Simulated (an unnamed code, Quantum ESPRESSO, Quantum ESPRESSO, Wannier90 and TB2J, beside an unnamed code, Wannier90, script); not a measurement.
# free-standing square Pd monolayer, spacing 2.904 A: exchange couplings from Wannier functions

Aim: the exchange couplings of free-standing square Pd monolayer, spacing 2.904 A from a Wannier model by TB2J, checked against a sum over the plane-wave states themselves.

Main program and level: Quantum ESPRESSO, Wannier90 and TB2J, beside the unnamed code; PBEsol, plane waves, collinear spins.

In doubt: a PseudoDojo file used here is known to give poor structures and forces, which bears on pressures, cells, forces and phonons.

**1. The starting structure**

The cell holds 1 atom: 1 Pd. Cell: a = 2.904 Å, b = 2.904 Å, c = 14.000 Å, α = 90.0°, β = 90.0°, γ = 90.0°. model lattice. Vacuum lies along c.

 

**2. Collinear state**

Isotropic couplings come from the two spin channels of a collinear state, so this run has no spin–orbit coupling. It also sets the energy scale for the windows.

Starting order: parallel moments.

The input, scf.in:

```
&control
  calculation = 'scf', prefix = 'w', outdir = './tmp', pseudo_dir = './pseudo'
/
&system
  ibrav = 0, nat = 1, ntyp = 1
  ecutwfc = 70
  occupations = 'smearing', smearing = 'fd', degauss = 0.003675
  nbnd = 16
  nspin = 2
  starting_magnetization(1) = 0.050
/
&electrons
  conv_thr = 1e-09, mixing_beta = 0.4, mixing_mode = 'plain', electron_maxstep = 100
/
CELL_PARAMETERS angstrom
 2.90400000 0.00000000 0.00000000
 0.00000000 2.90400000 0.00000000
 0.00000000 0.00000000 14.00000000
ATOMIC_SPECIES
 Pd 1.0 Pd.upf
ATOMIC_POSITIONS crystal
 Pd 0.00000000 0.00000000 0.50000000
K_POINTS automatic
 7 7 1 0 0 0
```

Command:

```bash
$ OMP_NUM_THREADS=1 mpirun -n 2 pw.x -nk 2 -in scf.in > scf.out
```

The log of the run:

```text
[excerpt: banner, timings and solver notes left out]
Program PWSCF v.7.5 starts
     bravais-lattice index     =            0
     lattice parameter (alat)  =       5.4878  a.u.
     unit-cell volume          =     796.7423 (a.u.)^3
     number of atoms/cell      =            1
     number of atomic types    =            1
     number of electrons       =        18.00
     number of Kohn-Sham states=           16
     kinetic-energy cutoff     =      70.0000  Ry
     charge density cutoff     =     280.0000  Ry
     scf convergence threshold =      1.0E-09
     mixing beta               =       0.4000
     number of iterations used =            8  plain     mixing
     Exchange-correlation= PBESOL
                           (   1   4  10   8   0   0   0)
     celldm(1)=   5.487765  celldm(2)=   0.000000  celldm(3)=   0.000000
     celldm(4)=   0.000000  celldm(5)=   0.000000  celldm(6)=   0.000000
     crystal axes: (cart. coord. in units of alat)
               a(1) = (   1.000000   0.000000   0.000000 )
               a(2) = (   0.000000   1.000000   0.000000 )
               a(3) = (   0.000000   0.000000   4.820937 )
     reciprocal axes: (cart. coord. in units 2 pi/alat)
               b(1) = (  1.000000  0.000000  0.000000 )
               b(2) = (  0.000000  1.000000  0.000000 )
               b(3) = (  0.000000  0.000000  0.207429 )
     PseudoPot. # 1 for Pd read from file:
     ./pseudo/Pd.upf
     Pseudo is Norm-conserving + core correction, Zval = 18.0
     Generated using ONCVPSP code by D. R. Hamann
     atomic species   valence    mass     pseudopotential
     Pd               18.00     1.00000     Pd( 1.00)
     Starting magnetic structure
     atomic species   magnetization
     Pd              0.050
     16 Sym. Ops., with inversion, found
   Cartesian axes
     site n.     atom                  positions (alat units)
         1        Pd     tau(   1) = (   0.0000000   0.0000000   2.4104683  )
     number of k points=    10  Fermi-Dirac smearing, width (Ry)=  0.0037
                       cart. coord. in units 2pi/alat
        k(    1) = (   0.0000000   0.0000000   0.0000000), wk =   0.0204082
        k(    2) = (   0.0000000   0.1428571   0.0000000), wk =   0.0816327
        k(    3) = (   0.0000000   0.2857143   0.0000000), wk =   0.0816327
        k(    4) = (   0.0000000   0.4285714   0.0000000), wk =   0.0816327
        k(    5) = (   0.1428571   0.1428571   0.0000000), wk =   0.0816327
        k(    6) = (   0.1428571   0.2857143   0.0000000), wk =   0.1632653
[... cut ...]
   -85.1835 -51.1372 -51.0122 -50.7193  -4.7224  -3.9894  -3.1352  -2.8607
    -2.4654  -0.6865   2.8804   3.8231   6.0702   6.8494   7.6337   7.8258
          k = 0.1429 0.1429 0.0000 (  7907 PWs)   bands (ev):
   -85.1885 -51.0428 -51.0421 -50.7256  -4.6903  -4.6312  -3.0303  -3.0265
    -2.7994  -2.6032   1.2988   3.5696   4.7878   5.2250   8.3608   8.9538
          k = 0.1429 0.2857 0.0000 (  7874 PWs)   bands (ev):
   -85.1848 -51.0939 -51.0382 -50.7210  -4.4549  -3.5847  -3.5430  -3.1034
    -2.7962  -2.1762   2.5929   4.6356   5.9240   6.2479   6.8562   9.4520
          k = 0.1429 0.4286 0.0000 (  7861 PWs)   bands (ev):
   -85.1818 -51.1350 -51.0348 -50.7173  -4.2716  -3.9236  -3.6072  -2.8056
    -2.7383  -0.1265   3.2165   4.3182   6.4294   7.2323   7.9922   8.1412
          k = 0.2857 0.2857 0.0000 (  7868 PWs)   bands (ev):
   -85.1811 -51.0899 -51.0887 -50.7165  -4.0549  -3.5024  -3.4547  -3.2649
    -3.0534  -1.1423   3.8397   5.7100   7.0662   7.3051   7.3297   8.8815
          k = 0.2857 0.4286 0.0000 (  7871 PWs)   bands (ev):
   -85.1781 -51.1301 -51.0856 -50.7128  -4.3611  -3.7723  -3.2676  -3.1560
    -2.6445   1.0150   4.1385   5.5983   7.5033   8.3102   9.0499   9.1019
          k = 0.4286 0.4286 0.0000 (  7878 PWs)   bands (ev):
   -85.1752 -51.1262 -51.1260 -50.7092  -4.8065  -3.6600  -3.6210  -2.6843
    -2.0079   2.7330   4.6317   7.3783   7.8148   9.1729   9.4237   9.9565
     the Fermi energy is    -2.5617 ev
!    total energy              =    -269.55151665 Ry
     estimated scf accuracy    <          5.0E-10 Ry
     smearing contrib. (-TS)   =      -0.00176229 Ry
     internal energy E=F+TS    =    -269.54975436 Ry
     The total energy is F=E-TS. E is the sum of the following terms:
     one-electron contribution =    -590.06003215 Ry
     hartree contribution      =     293.47743852 Ry
     xc contribution           =     -40.75786505 Ry
     ewald contribution        =      67.79070432 Ry
     total magnetization       =     0.35 Bohr mag/cell
     absolute magnetization    =     0.37 Bohr mag/cell
     convergence has been achieved in  12 iterations
     XML data file, charge density, pseudopotentials, collected wavefunctions
     Called by init_run:
     Called by electrons:
     Called by c_bands:
     Called by *egterg:
     Called by h_psi:
                                        0.00s GPU  (     433 calls)
     General routines
     Parallel routines
=------------------------------------------------------------------------------=
   JOB DONE.
=------------------------------------------------------------------------------=
=------------------------------------------------------------------------------=
   JOB DONE.
=------------------------------------------------------------------------------=
```

Run time: 32 s. Hardware: 2 MPI ranks of Arm Neoverse N1, shared host.

Read from the output:

```yaml
fermi_energy: -2.562 eV
magnetization: 0.35 μB
absolute_magnetization: 0.37 μB
```

Spin moment in the sphere by atom:

```csv
atom,spin moment in the sphere (μB)
Pd1,0.348
```

The run ends ferromagnetic, in the typed pattern.

**3. States on the Wannier mesh**

This interface needs every point of a uniform mesh, without symmetry, and many empty states for the outer window.

The input, nscf.in:

```
&control
  calculation = 'nscf', prefix = 'w', outdir = './tmp', pseudo_dir = './pseudo', verbosity = 'low'
/
&system
  ibrav = 0, nat = 1, ntyp = 1
  ecutwfc = 70
  occupations = 'smearing', smearing = 'fd', degauss = 0.003675
  nbnd = 45
  nspin = 2
  starting_magnetization(1) = 0.050
  nosym = .true., noinv = .true.
/
&electrons
  conv_thr = 1e-09, mixing_beta = 0.4, mixing_mode = 'plain', electron_maxstep = 100, diago_full_acc = .true.
/
CELL_PARAMETERS angstrom
 2.90400000 0.00000000 0.00000000
 0.00000000 2.90400000 0.00000000
 0.00000000 0.00000000 14.00000000
ATOMIC_SPECIES
 Pd 1.0 Pd.upf
ATOMIC_POSITIONS crystal
 Pd 0.00000000 0.00000000 0.50000000
K_POINTS crystal
25
 0.0000000000 0.0000000000 0.0000000000 0.04000000
 0.0000000000 0.2000000000 0.0000000000 0.04000000
 0.0000000000 0.4000000000 0.0000000000 0.04000000
 ... (the rest of the uniform mesh)
```

Command:

```bash
$ OMP_NUM_THREADS=1 mpirun -n 2 pw.x -nk 2 -in nscf.in > nscf.out
```

The log of the run:

```text
[excerpt: banner, timings and solver notes left out]
[banner, memory and clock lines left out]
     bravais-lattice index     =            0
     lattice parameter (alat)  =       5.4878  a.u.
     unit-cell volume          =     796.7423 (a.u.)^3
     number of atoms/cell      =            1
     number of atomic types    =            1
     number of electrons       =        18.00
     number of Kohn-Sham states=           45
     kinetic-energy cutoff     =      70.0000  Ry
     charge density cutoff     =     280.0000  Ry
[...]
-2.9751  -2.4294   2.1808   4.2524   5.5293   5.8858   9.1108   9.4151
     9.5720   9.9441  12.8975  13.3330  14.3765  14.7034  14.8959  15.0677
    16.2893  16.3666  16.3893  16.5655  19.4707  19.7258  19.8764  19.9192
    20.7910  20.9494  21.7314  22.6847  22.7322  24.4424  24.5645  25.0972
    25.3652  25.4304  26.1574  26.3563  26.7187
     the Fermi energy is    -2.5161 ev
     (compare with:    -2.5617 eV, computed in scf)
     XML data file, pseudopotentials, collected wavefunctions
                                        0.00s GPU  (     972 calls)
                                        0.00s GPU  (     972 calls)
```

The job ended after 2.6 min (2 MPI ranks; 5.1 min of CPU time).

**4. The interface to Wannier90, spin up**

Overlaps and projections are written for Wannier90; the same call with spin_component = 'down' serves the other channel.

The input, pw2wan.in:

```
&inputpp
  outdir = './tmp', prefix = 'w', seedname = 'w_up'
  write_mmn = .true., write_amn = .true., spin_component = 'up'
/
```

Command:

```bash
$ OMP_NUM_THREADS=1 mpirun -n 2 pw2wannier90.x -in pw2wan.in > pw2wannier90_up.out
```

The log of the run:

```text
[excerpt: banner, timings and solver notes left out]
[banner, memory and clock lines left out]
     Reading nscf_save data
     ./tmp/w.save/
     IMPORTANT: XC functional enforced from input :
     Exchange-correlation= PBESOL
                           (   1   4  10   8   0   0   0)
     Any further DFT definition will be discarded
     Please, verify this is what you really want
     Reading collected, re-writing distributed wavefunctions
      Spin CASE ( up )
  Wannier mode is: standalone
  -----------------
  *** Reading nnkp
  -----------------
[...]
[... cut ...]
    0.000000    0.000000    2.410468  2  4  1    1.000000
    0.000000    0.000000    2.410468  2  5  1    1.000000
  Reading data about k-point neighbours
  All neighbours are found
  Opening pp-files
  *** Compute  A projections
  Number of local k points =       50
  AMN calculated
  ---------------
  *** Compute  M
  ---------------
  Number of local k points =       50
  MMN calculated
  *** Orbital terms are not computed
  *** SHC terms are not computed
  ----------------
  *** Write bands
  ----------------
  *** Plot info is not printed
  *** Parity info is not printed
  ------------
  *** Stop pp
  ------------
     Internal routines:
     Internal routines:
```

It took 23 s on 2 MPI ranks.

**5. Wannier90, spin up**

Wannier90 first disentangles the subspace, then fixes the gauge.

The input, w_up.win:

```
num_wann = 9
num_bands = 41
exclude_bands = 1-4
dis_win_max = 25.47
dis_froz_max = 0.44
dis_num_iter = 200
dis_conv_tol = 1e-7
dis_mix_ratio = 0.8
num_iter = 100
conv_tol = 1e-6
conv_window = 4
num_print_cycles = 50
guiding_centres = true
write_hr = true
write_xyz = true
begin projections
f=0.000000,0.000000,0.500000:s;p;d
end projections
begin unit_cell_cart
ang
 2.90400000 0.00000000 0.00000000
 0.00000000 2.90400000 0.00000000
 0.00000000 0.00000000 14.00000000
end unit_cell_cart
begin atoms_frac
Pd 0.00000000 0.00000000 0.50000000
end atoms_frac
mp_grid = 5 5 1
begin kpoints
 0.0000000000 0.0000000000 0.0000000000
 0.0000000000 0.2000000000 0.0000000000
 0.0000000000 0.4000000000 0.0000000000
 ... (the rest of the uniform mesh)
end kpoints
```

Command:

```bash
$ OMP_NUM_THREADS=1 mpirun -n 2 wannier90.x w_up > wannier90_up.out
```

The log of the run:

```text
[excerpt: banners, tables of k-points and intermediate centres left out]
                                    SYSTEM
                                    ------
                              Lattice Vectors (Ang)
                    a_1     2.904000   0.000000   0.000000
                    a_2     0.000000   2.904000   0.000000
                    a_3     0.000000   0.000000  14.000000
                   Unit Cell Volume:     118.06502  (Ang^3)
                        Reciprocal-Space Vectors (Ang^-1)
                    b_1     2.163631   0.000000   0.000000
[...]
 All done: wannier90 exiting
```

Read from the output:

```yaml
gauge_invariant_spread: 8.302 Å²
diagonal_spread: 0.001950 Å²
off_diagonal_spread: 2.505 Å²
total_spread: 10.81 Å²
```

Interpolated by postw90 (geninterp) along a path through the zone, the model misses the run's bands near the Fermi energy by 5.2 meV r.m.s. (19 meV at most).

**6. Wannier90, spin down**

w_dn.win is the same file as w_up.win; the overlaps are those of the other spin channel.

Command:

```bash
$ OMP_NUM_THREADS=1 mpirun -n 2 wannier90.x w_dn > wannier90_dn.out
```

The log of the run:

```text
[excerpt: banners, tables of k-points and intermediate centres left out]
                                    SYSTEM
                                    ------
                              Lattice Vectors (Ang)
                    a_1     2.904000   0.000000   0.000000
                    a_2     0.000000   2.904000   0.000000
                    a_3     0.000000   0.000000  14.000000
                   Unit Cell Volume:     118.06502  (Ang^3)
                        Reciprocal-Space Vectors (Ang^-1)
                    b_1     2.163631   0.000000   0.000000
[...]
 All done: wannier90 exiting
```

Numbers from this step:

```yaml
gauge_invariant_spread: 8.348 Å²
diagonal_spread: 0.002530 Å²
off_diagonal_spread: 2.502 Å²
total_spread: 10.85 Å²
```

Interpolated by postw90 (geninterp) along a path through the zone, the model misses the run's bands near the Fermi energy by 8.2 meV r.m.s. (44 meV at most).

[end of part 1 of 2]

[Logs and program files are shortened in this print: banners, set-up blocks, solver, clock and traceback lines can be left out without a mark of their own.]

[Logs are printed without paths, hosts, clocks, repeated set-up lines and the standing remarks that a program may print on its own settings, such as how far it seeks lower states.]

[Hosts, paths, dates, database ids (printed as entryN), source tags and the programs' standing remarks are cut or masked in the printed files.]

[Where a cell is said to come from a database of computed structures, the database is the Materials Project.]

[Lattice constants of own cells that a recipe calls measured were typed without a cited source.]
